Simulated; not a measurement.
# From PBEsol to G0W0: MoS2/WS2 (van der Waals superlattice) (P3m1), part 2 of 2

Aim: the quasiparticle gap of MoS2/WS2 (van der Waals superlattice) (P3m1), starting from PBEsol.

PBEsol, then G0W0 on it, plane waves, PAW. Known limits of the many-body steps: finite bands, screening cutoff and k mesh; no spin-orbit coupling in G0W0.

So far. Step 2 (The PBEsol band structure): Over mesh and path the gap is 0.589 eV, from k = Γ to k = (0.167, 0.167, 0.000). The least direct gap found is 1.657 eV, at k = (0.333, 0.333, 0.000).

The structure was built from a prototype and need not be the compound's stable phase.

In doubt: masses and optical values from hybrid runs of this build are listed as unsure (in some of the runs), which bears on the screening that GW takes from such a start.

## 3. One-shot GW

G0W0 replaces the xc potential by a self-energy built once from the orbitals of the start. Levels are corrected in the window of bands that the input names, at points of the mesh.

This step: G0W0 on PBEsol, plane waves, PAW; PAW set soft_1.

Contents of input.yaml:

```yaml
crystal:
  lattice:
    - [3.1121120014, 0.0, 0.0]
    - [-1.5560560007, 2.6951680527, 0.0]
    - [0.0, 0.0, 11.7440162626]
  atoms:
    - { symbol: Mo, position: [0.3333333333, 0.6666666667, 0.2499747247] }
    - { symbol: S, position: [0.6666666667, 0.3333333333, 0.3829651741] }
    - { symbol: S, position: [0.6666666667, 0.3333333333, 0.1169856793] }
    - { symbol: W, position: [0.6666666667, 0.3333333333, 0.750025261] }
    - { symbol: S, position: [0.3333333333, 0.6666666667, 0.8840237041] }
    - { symbol: S, position: [0.3333333333, 0.6666666667, 0.6160254567] }
kpoints:
  mp_grid: { grid: [9, 9, 2] }
hamiltonian:
  xc: pbesol
  pseudopotentials: { kind: paw, paw: { folder: soft_1 }, xc_functional: pbe }
scf:
  occupations: { method: fixed }
gw:
  n_empty_bands: 410
  ecut_chi: 150.0
  qp_bands: [v2, c2]
  qp_kpoints: band_edges
  screening: { model: contour_deformation }
```

On the command line:

```sh
> dft run input.yaml --threads 3 --pin off --max-ram 92160MiB --backend cuda --events-out ev --progress --plain --runs-dir out --devices 1 --max-vram 13GiB
```

Numbers of over 12 decimals in the logs are rounded to 6 here.

Output:

```text
GPUs: using 1 of 1 available (devices: 1).
[...]
GPU FFT provider: cuFFT
GPU libraries: cuBLAS 13.8.2, cuFFT 12.4.0, cuSOLVER 12.3.4
Crystal: 6 atoms, lattice volume = 98.505 Å³
Basis set: ecut = 420 eV, 1899 PW (Γ)
Bands: 32, of which v1, the nominal top of the filled ones, is band 26 counted from 1 (25 counted from 0)
Symmetry: 6 space group operations
[...]
k-points: 24 of 162 (time reversal used)
[...]
GPU buffer pool allocated for 46080 grid points (all kernels)
[...]
SCF iter   1: F=—  HF=-18701.509767 eV  |F-HF|=—  |Δ(HF+E_count)|=         —  Δρ=5.28e-2  dr2=4.14e0  ethr=3.10e-3  ⟨swp⟩=5.1  Hψ=3470  notcnv=0  defer=31
[...]
SCF iter   9: F=-18700.197644 eV  HF=-18700.197644 eV  |F-HF|=9.48e-9  |Δ(HF+E_count)|=   1.01e-6  Δρ=6.35e-6  dr2=4.26e-8  ethr=1.92e-10  ⟨swp⟩=7.8  Hψ=4127  notcnv=0
SCF 1 converged in 9 iterations: F = -18700.197644 eV  dr2 = 4.26e-8
[...]
NSCF: frozen V_eff on 24 k-points, pencils in batches of 32, up to order 128
the band table was solved once the SCF had ended and its energy, with any forces and stress, was formed, with the checks that follow a solve (3216 applications of the Hamiltonian). They found nothing against the state; the energy, forces and stress were not computed again (output.eigenvalues in the input reference)
[...]
NSCF: frozen V_eff on 24 k-points
G₀W₀ screening: q 1/24
[... further progress lines ...]
[...]
SCF converged after 9 iterations
Free energy (F): -18700.197644 eV
[...]
Internal energy: -18700.197644 eV  (E = F + TS)
E sigma→0 (E₀):  -18700.197644 eV
Fermi energy:    12.735333 eV
[...]
--- Band table (eV; the first three rows and the last of 24) ---
  k-point 0: bands = [... 22 lower, 10.4823, 11.1327, 11.6211, 12.7353, 14.7282, 14.7282, 14.8838, 14.8838, ... 2 higher]
  k-point 1: bands = [... 22 lower, 10.4629, 10.4629, 12.3803, 12.5114, 14.7111, 14.7111, 14.9239, 14.9239, ... 2 higher]
  k-point 2: bands = [... 22 lower, 10.4620, 11.1785, 11.6664, 12.2329, 14.5746, 14.5767, 14.6480, 14.9132, ... 2 higher]
  k-point 23: bands = [... 22 lower, 9.4683, 9.4726, 11.7501, 11.9189, 13.7116, 14.0679, 14.6818, 15.0380, ... 2 higher]
--- G₀W₀: contour deformation, 8 samples at zero and on the imaginary axis and 2 off it, 162 q-points, 410 empty bands' worth ---
  eigenvalues of the whole cell's RPA ε∞ on this k-mesh (on a slab, of 1 + 4πα/V) = 8.1953, 14.8279, 14.8279; static W/v taken at q = 0 is 0.081400
  gw.qp_kpoints: band_edges: 16 of 24 stored k-points solved, in 1 pass; an edge of the gap read off the rows below is read off those points alone
    valence top: of the k-points left out ik 11 came nearest to being solved in a further pass, in band 25 (counted from 1, as in the quasiparticle table): it holds the edge there only if its correction is more favourable than any solved in that band by at least 1.114 eV; those differ by 0.496 eV
    conduction bottom: of the k-points left out ik 15 came nearest to being solved in a further pass, in band 27 (counted from 1, as in the quasiparticle table): it holds the edge there only if its correction is more favourable than any solved in that band by at least 0.607 eV; those differ by 0.201 eV
    ik  band        ε_KS         Σx   Σc(E_QP)       V_xc       Z   E_QP_lin       E_QP  E_QP is
     0    25     11.6211   -18.7485     1.7259   -16.5645  0.7603    11.1601    11.1630  root
     0    26     12.7353   -19.5985     0.3029   -19.1794  0.7558    12.6191    12.6192  root
     0    27     14.7282   -13.7238    -4.4119   -18.4763  0.7484    15.0707    15.0688  root
     0    28     14.7282   -13.7238    -4.4119   -18.4763  0.7484    15.0707    15.0688  root
     1    25     12.3803   -19.4962     0.6668   -18.6990  0.7515    12.2498    12.2500  root
     1    26     12.5114   -19.2577     0.6094   -18.4316  0.7619    12.2943    12.2947  root
     1    27     14.7111   -13.7394    -4.3796   -18.4557  0.7491    15.0497    15.0478  root
     1    28     14.7111   -13.7394    -4.3796   -18.4557  0.7491    15.0497    15.0478  root
     2    25     11.6664   -18.8062     1.7122   -16.6392  0.7600    11.2089    11.2116  root
     2    26     12.2329   -19.3300     0.5579   -18.6392  0.7557    12.0998    12.1000  root
     2    27     14.5746   -13.8421    -4.4835   -18.7111  0.7536    14.9626    14.9602  root
     2    28     14.5767   -13.9188    -4.2898   -18.4669  0.7425    14.8362    14.8350  root
     3    25     12.0624   -19.4340     0.8303   -18.4643  0.7505    11.9227    11.9229  root
     3    26     12.1624   -19.2028     0.7795   -18.2000  0.7606    11.9386    11.9390  root
     3    27     14.5648   -13.8922    -4.4729   -18.7432  0.7532    14.9452    14.9429  root
     3    28     14.6404   -13.9424    -4.3218   -18.5319  0.7390    14.9096    14.9082  root
     4    25     11.0963   -18.8792     1.8755   -16.5672  0.7534    10.6568    10.6597  root
     4    26     11.1918   -19.1789     1.0960   -17.9452  0.7496    11.0538    11.0541  root
     4    27     13.8343   -13.6738    -4.0819   -18.0434  0.7575    14.1231    14.1221  root
     4    28     14.2650   -14.3329    -4.1696   -18.8121  0.7456    14.5761    14.5746  root
     6    25     10.6329   -19.6973     1.8113   -17.5912  0.7495    10.3366    10.3381  root
     6    26     10.8712   -19.1136     1.3020   -17.6912  0.7462    10.7506    10.7509  root
     6    27     14.0144   -14.2091    -4.3411   -18.9145  0.7511    14.3808    14.3787  root
     6    28     14.1420   -15.3853    -4.4349   -20.2518  0.7398    14.5770    14.5737  root
    10    25     11.4212   -18.9189     1.7945   -16.6801  0.7568    10.9743    10.9769  root
    10    26     11.4844   -19.2342     0.9352   -18.1539  0.7520    11.3390    11.3392  root
    10    27     13.8228   -13.5787    -3.9380   -17.7725  0.7582    14.0794    14.0786  root
    10    28     14.4062   -14.1060    -4.2770   -18.6879  0.7451    14.7126    14.7110  root
    12    25     10.9044   -19.7171     1.2984   -18.3340  0.7411    10.8196    10.8198  root
    12    26     11.0208   -19.5956     1.2437   -18.1941  0.7503    10.8626    10.8630  root
    12    27     13.4323   -13.5671    -3.8863   -17.7536  0.7626    13.7334    13.7324  root
    12    28     14.3223   -14.8851    -4.5390   -19.8306  0.7400    14.7318    14.7287  root
    13    25     10.9479   -19.7601     1.2807   -18.4205  0.7388    10.8890    10.8891  root
    13    26     11.0288   -19.5367     1.2874   -18.0443  0.7532    10.8231    10.8237  root
    13    27     13.8200   -14.0874    -4.1219   -18.5566  0.7528    14.1690    14.1674  root
    13    28     13.9757   -13.8308    -4.0985   -18.2363  0.7657    14.2838    14.2827  root
    14    25     11.0659   -18.9129     1.3063   -17.4044  0.7521    10.8631    10.8637  root
    14    26     11.2327   -19.3770     1.1673   -18.0518  0.7525    11.0745    11.0749  root
    14    27     13.8816   -14.4617    -4.2328   -19.0758  0.7531    14.2650    14.2630  root
    14    28     14.5612   -16.0920    -4.8640   -21.4412  0.7287    15.0519    15.0464  root
[...]
21    25     11.4715   -19.1438     0.7005   -18.4368  0.7474    11.4649    11.4649  root
    21    26     11.5655   -18.7811     0.7543   -17.8583  0.7625    11.3968    11.3971  root
    21    27     14.0470   -15.8482    -4.2543   -20.5351  0.7397    14.4829    14.4796  root
    21    28     14.4607   -14.8998    -4.2119   -19.4229  0.7593    14.7734    14.7719  root
    22    25     11.6810   -18.8138     0.4626   -18.3381  0.7529    11.6679    11.6679  root
    22    26     12.0513   -19.1621     0.3556   -18.7201  0.7609    11.9648    11.9648  root
    22    27     13.7078   -16.1990    -4.0398   -20.6951  0.7434    14.1669    14.1641  root
    22    28     14.0677   -15.8571    -3.9606   -20.1381  0.7643    14.3894    14.3882  root
    23    25     11.7501   -19.0722     0.3795   -18.7308  0.7490    11.7883    11.7883  root
    23    26     11.9189   -18.6237     0.4170   -18.0702  0.7657    11.7822    11.7825  root
    23    27     13.7116   -16.1855    -4.0391   -20.6793  0.7436    14.1690    14.1662  root
    23    28     14.0679   -15.8661    -3.9609   -20.1476  0.7641    14.3898    14.3885  root
```

Wall time 1.7 min (1 × NVIDIA H100 80GB HBM3 (shared by 6 runs) with 3 threads of AMD EPYC 7R13 (Zen 3), shared host); peak memory 2.3 GiB; 3.1 min of CPU time.

This step gave:

| Property | Result |
| --- | --- |
| bands summed | 436 |
| RPA ε∞ on this mesh (eigenvalues) | 8.195, 14.83, 14.83 |
| plane waves in the screening matrix | 401 |
| q-points in the mesh | 162 |
| G0W0 gap over the corrected points | 1.113 eV |
| k of the valence top | 0, 0, 0 |
| k of the conduction bottom | 0.1111, 0.2222, 0 |
| starting gap on the mesh | 0.6969 eV |
| Z at the valence top | 0.7558 |
| Z at the conduction bottom | 0.7626 |
| least direct G0W0 gap over the corrected points | 2.199 eV |

Over 16 of 24 irreducible mesh points the G0W0 gap is 1.113 eV, from k = Γ to k = (0.111, 0.222, 0.000). The PBEsol gap of this run on the mesh is 0.697 eV. The two states that bound the G0W0 gap lie that far apart at the start, so the correction of the gap is 1.113 − 0.697 = +0.416 eV. The start of this run differs from the step before in mesh (12×12×2 and 9×9×2).

Labels follow the order of the start: v1 is the top filled band, c1 the lowest empty one; levels that stay degenerate share a row, the window can cut a multiplet, doubted levels are not marked in this list, bands outside the window were not corrected, and the list may be a part of the corrected levels. The levels before and after the correction (eV, zero at the valence-band top of each column):

```tsv
	conduction bottom	valence top
Kohn-Sham	0.70	0.00
G0W0	1.11	0.00
```

```tsv
	level	occupation	energy (eV)
Kohn-Sham	Γ v2	2	-1.114
Kohn-Sham	Γ v1	2	0.000
Kohn-Sham	Γ c1-c2	0	1.993
Kohn-Sham	(0.111 0.222 0) v2	2	-1.831
Kohn-Sham	(0.111 0.222 0) v1	2	-1.714
Kohn-Sham	(0.111 0.222 0) c1	0	0.697
Kohn-Sham	(0.111 0.222 0) c2	0	1.587
G0W0	Γ v2	2	-1.456
G0W0	Γ v1	2	0.000
G0W0	Γ c1-c2	0	2.450
G0W0	(0.111 0.222 0) v2	2	-1.799
G0W0	(0.111 0.222 0) v1	2	-1.756
G0W0	(0.111 0.222 0) c1	0	1.113
G0W0	(0.111 0.222 0) c2	0	2.110
```

The parts of the quasiparticle energy for the two states that bound the G0W0 gap, in eV on the run's own scale (QP = start + Σx + Σc − Vxc, with Σc at the quasiparticle energy):

```tsv
edge	k	band	start	Σx	Σc	Vxc	Z	QP
valence top	Γ	26	12.735	−19.599	0.303	−19.179	0.756	12.619
conduction bottom	(0.111, 0.222, 0.000)	27	13.432	−13.567	−3.886	−17.754	0.763	13.732
```

## 4. Spin-orbit coupling

This run has two-component orbitals with spin-orbit coupling.

This step: DFT, PBEsol with spin-orbit coupling, plane waves, PAW; PAW set soft_1.

input.yaml, as its differences from that of step 3:

```diff
@@ -13,13 +13,23 @@
 kpoints:
-  mp_grid: { grid: [9, 9, 2] }
+  mp_grid: { grid: [12, 12, 2] }
+  band_path:
+    path:
+      - [0.0, 0.0, 0.0]
+      - [0.5, 0.0, 0.0]
+      - [0.33333333, 0.33333333, 0.0]
+      - [0.0, 0.0, 0.5]
+      - [0.5, 0.0, 0.5]
+      - [0.33333333, 0.33333333, 0.5]
+      - [0.1666666667, 0.1666666667, 0.0]
+    npoints: 1
 hamiltonian:
   xc: pbesol
-  pseudopotentials: { kind: paw, paw: { folder: soft_1 }, xc_functional: pbe }
+  pseudopotentials: { kind: paw_fr, paw: { folder: soft_1 }, xc_functional: pbe }
 scf:
-  occupations: { method: fixed }
-gw:
-  n_empty_bands: 410
-  ecut_chi: 150.0
-  qp_bands: [v2, c2]
-  qp_kpoints: band_edges
-  screening: { model: contour_deformation }
+  occupations: { method: fermi_dirac, width: 0.02 }
+  n_extra_bands: 12
+magnetization:
+  noncollinear: true
+  spin_orbit: true
+output:
+  eigenvalues: true
```

Output:

```text
[...]
GPUs: using 1 of 1 available (devices: 1).
[...]
non-collinear run that drives no moment, with spin-orbit: no starting moment large enough to seed its density (crystal.atoms[].spin), no starting occupations that ask for one, no magnetisation constraint and no magnetic field, so the semilocal B_xc is pinned to zero
[...]
GPU FFT provider: cuFFT
GPU libraries: cuBLAS 13.8.2, cuFFT 12.4.0, cuSOLVER 12.3.4
Crystal: 6 atoms, lattice volume = 98.505 Å³
Basis set: ecut = 420 eV, 1899 PW (Γ)
Bands: 64, of which v1, the nominal top of the filled ones, is band 52 counted from 1 (51 counted from 0)
Symmetry: 6 space group operations + 6 with time reversal
[...]
k-points: 38 of 288 (time reversal used)
Projection manifold: j_resolved (fully-relativistic pseudo-atomic orbitals)
[...]
GPU buffer pool allocated for 46080 grid points (all kernels)
[...]
SCF iter   1: F=—  HF=-18726.817092 eV  |F-HF|=—  |Δ(HF+E_count)|=         —  Δρ=5.33e-2  dr2=4.13e0  dr2_m=0.00e0 (ungated)  ethr=3.10e-3  |M|=0.00e0 ∫|m|=0.00e0 μB  |m|>n=0.0e0 m-floor=0.0e0 τ_xc=0.0e0  β_m=0.30  ⟨swp⟩=7.8  Hψ=13405  notcnv=0
[...]
spin=Noncollinear: Resta preconditioning applied to the charge; magnetization (m_x, m_y, m_z) channels mix plain (no charge-response kernel on spin).
SCF iter   2: F=—  HF=-18726.125657 eV  |F-HF|=—  |Δ(HF+E_count)|=   6.91e-1  Δρ=3.60e-2  dr2=2.11e0  dr2_m=0.00e0 (ungated)  ethr=3.10e-3  |M|=0.00e0 ∫|m|=0.00e0 μB  |m|>n=0.0e0 m-floor=0.0e0 τ_xc=0.0e0  β_m=0.58  ⟨swp⟩=2.6  Hψ=3977  notcnv=0  defer=176
[...]
SCF iter   9: F=-18725.490132 eV  HF=-18725.490132 eV  |F-HF|=2.04e-8  |Δ(HF+E_count)|=   9.49e-7  Δρ=5.78e-6  dr2=3.67e-8  dr2_m=0.00e0 (ungated)  ethr=1.92e-10  |M|=0.00e0 ∫|m|=0.00e0 μB  |m|>n=0.0e0 m-floor=0.0e0 τ_xc=0.0e0  ⟨swp⟩=10.2  Hψ=11060  notcnv=0
SCF 1 converged in 9 iterations: F = -18725.490132 eV  dr2 = 3.67e-8
[...]
SCF converged after 9 iterations
Magnetization: |M| = 0.0000 μB,  M = (+0.0000, +0.0000, +0.0000) μB
Absolute magnetization: 0.0000 μB (∫|m|)
  site 0: m = (+0.0000, +0.0000, +0.0000) μB, |m| = 0.0000 μB  (R = 0.98 Å)
  site 1: m = (+0.0000, +0.0000, +0.0000) μB, |m| = 0.0000 μB  (R = 0.98 Å)
  site 2: m = (+0.0000, +0.0000, +0.0000) μB, |m| = 0.0000 μB  (R = 0.98 Å)
  site 3: m = (+0.0000, +0.0000, +0.0000) μB, |m| = 0.0000 μB  (R = 0.99 Å)
  site 4: m = (+0.0000, +0.0000, +0.0000) μB, |m| = 0.0000 μB  (R = 0.99 Å)
  site 5: m = (+0.0000, +0.0000, +0.0000) μB, |m| = 0.0000 μB  (R = 0.99 Å)
Free energy (F): -18725.490132 eV
[...]
Internal energy: -18725.490132 eV  (E = F + TS)
E sigma→0 (E₀):  -18725.490132 eV
Fermi energy:    13.009079 eV
[...]
--- Band table (eV; the first three rows and the last of 38) ---
  k-point 0: bands = [... 48 lower, 11.6154, 11.6154, 12.7489, 12.7489, 14.6863, 14.6863, 14.7603, 14.7603, ... 8 higher]
  k-point 1: bands = [... 48 lower, 12.3818, 12.3818, 12.5296, 12.5296, 14.6734, 14.6734, 14.7457, 14.7457, ... 8 higher]
  k-point 2: bands = [... 48 lower, 11.6906, 11.6907, 12.4573, 12.4573, 14.6059, 14.6059, 14.7172, 14.7173, ... 8 higher]
  k-point 37: bands = [... 48 lower, 11.6815, 11.7315, 11.8224, 12.1173, 13.7085, 13.7115, 14.0107, 14.0625, ... 8 higher]
```

Run time: 9.5 s. Hardware: 1 × NVIDIA H100 80GB HBM3 (shared by 6 runs) with 3 threads; peak memory 0.98 GiB; 17 s of CPU time.

Numbers from this step:

* gap: 0.5437 eV
* valence top at: Γ
* conduction bottom at: k = (0.167, 0.167, 0.000)
* least direct gap: 1.482 eV

Over mesh and listed points the gap is 0.544 eV, from k = Γ to k = (0.167, 0.167, 0.000). The least direct gap found is 1.482 eV, at k = (0.333, 0.333, 0.000). PBEsol+SOC against PBEsol: 0.544 − 0.589 = −0.045 eV, with the same mesh, set of files (read in its fully relativistic form for the spin-orbit run) and cutoff, and both edges at the same k points. The spin-orbit run sees mesh and listed points alone, so its gap is an upper bound: the coupling can move an edge off these points, the more so as this crystal has no centre of inversion, and the change over the zone, its sign included where it is small, is not known.

## 5. The runs together

Each gap is the least one over the points named; times are wall times on shared hosts, not benchmarks. A G0W0 time includes the run's own self-consistent start. Runs with listed points see these and the mesh alone, so an edge that moves elsewhere is missed. Rows marked * are further runs, not shown as steps, whose inputs differ from the G0W0 step on the same start in the columns given; solver thresholds can differ too.

```tsv
level	mesh	files, cutoff	bands summed, screening	points	gap (eV)	valence top	conduction bottom	least direct gap (eV)	time
PBEsol	12×12×2	soft_1 PAW, 420 eV	-	mesh and path	0.589	Γ	(0.167, 0.167, 0.000)	1.657	8.4 s
PBEsol+SOC	12×12×2	soft_1 PAW, 420 eV	-	mesh and listed points	0.544	Γ	(0.167, 0.167, 0.000)	1.482	9.5 s
G0W0@PBEsol*	9×9×2	soft_1 PAW, 420 eV	129, 60 eV	16 of 24 irreducible mesh points	1.013	Γ	(0.111, 0.222, 0.000)	2.208	36 s
G0W0@PBEsol	9×9×2	soft_1 PAW, 420 eV	436, 150 eV	16 of 24 irreducible mesh points	1.113	Γ	(0.111, 0.222, 0.000)	2.199	1.7 min
```

## 6. What came out

```
PBEsol gap over mesh and path                         : 0.589 eV, from k = Γ to k = (0.167, 0.167, 0.000)
G0W0@PBEsol gap over 16 of 24 irreducible mesh points : 1.113 eV, from k = Γ to k = (0.111, 0.222, 0.000)
PBEsol+SOC gap over mesh and listed points            : 0.544 eV
GW settings                                           : 9×9×2 mesh, 410 empty bands, screening to 150 eV, PAW set soft_1 files
known limits                                          : finite bands, screening cutoff and k mesh; no spin-orbit coupling in G0W0
```

What this shows: Over 16 of 24 irreducible mesh points the G0W0 gap is 1.113 eV, from k = Γ to k = (0.111, 0.222, 0.000). The PBEsol gap of this run on the mesh is 0.697 eV. The two states that bound the G0W0 gap lie that far apart at the start, so the correction of the gap is 1.113 − 0.697 = +0.416 eV. The valence state moves by 12.619 − 12.735 = −0.116 eV and the conduction state by 13.732 − 13.432 = +0.300 eV, on the run's own scale; with 129 bands the edge states move by +0.450 and +0.766 eV, so the split between the edges depends on the bands and cutoff. Over mesh and path, PBEsol puts the conduction bottom at k = (0.167, 0.167, 0.000), where no G0W0 correction was computed. The G0W0 gap over the whole zone is therefore not known from this run; at its settings it can only be equal to or under the 1.113 eV found, and no correction is carried over from another point. For the start itself the gap is 0.589 eV over mesh and path and 0.697 eV on the mesh of the G0W0 run, in runs that differ in mesh (12×12×2 and 9×9×2). From 129 bands and 60 eV to 436 bands and 150 eV the gap moves by 1.113 − 1.013 = +0.100 eV; bands and screening cutoff rise together, so their parts are not told apart. Two runs can't test a law of convergence, so the limit is not known. G0W0 on other starts in this series, not shown as steps and not all at these settings: 1.251 eV on HSE06 (9×9×2, soft_1 PAW, 216 bands, 90 eV). PBEsol+SOC against PBEsol: 0.544 − 0.589 = −0.045 eV, with the same mesh, set of files (read in its fully relativistic form for the spin-orbit run) and cutoff, and both edges at the same k points. The spin-orbit run sees mesh and listed points alone, so its gap is an upper bound: the coupling can move an edge off these points, the more so as this crystal has no centre of inversion, and the change over the zone, its sign included where it is small, is not known. What spin-orbit coupling does to the G0W0 levels was not computed, so no sum with the G0W0 gap is formed. The G0W0 runs are scalar-relativistic. No pair of G0W0 runs that differ in the mesh alone is shown (9×9×2 is a supercell whose nearest images lie 23 Å apart), so the error from the mesh is not known here. G0W0 is shown with one set of atomic data (soft_1 PAW), so the error from the files is not known here.

[Paths, hosts, dates, memory and timing lines, banners, echoed tables and standing remarks are left out of the program output.]

[Logs are printed without paths, hosts, clocks, repeated set-up lines and the standing remarks that a program may print on its own settings, such as how far it seeks lower states.]

[Runs of the session that timed out or met a known fault of the program may be left out.]

[Cells called generated may have been cut or substituted from an entry of the Crystallography Open Database or the Materials Project.]

[Hosts, paths, dates, database ids (printed as entryN), source tags and the programs' standing remarks are cut or masked in the printed files.]

[Where an RPA ε∞ is given, it is that of the G0W0 mesh and is not shown converged in it. Names of k-points follow the symmetry that the program found, which can be lower than the space group named. Band edges on a path are those of the sampled points; other points can move an edge, and change direct to indirect where valleys lie close.]

[Hybrid gaps are those of their k-mesh and are not shown converged in it.]
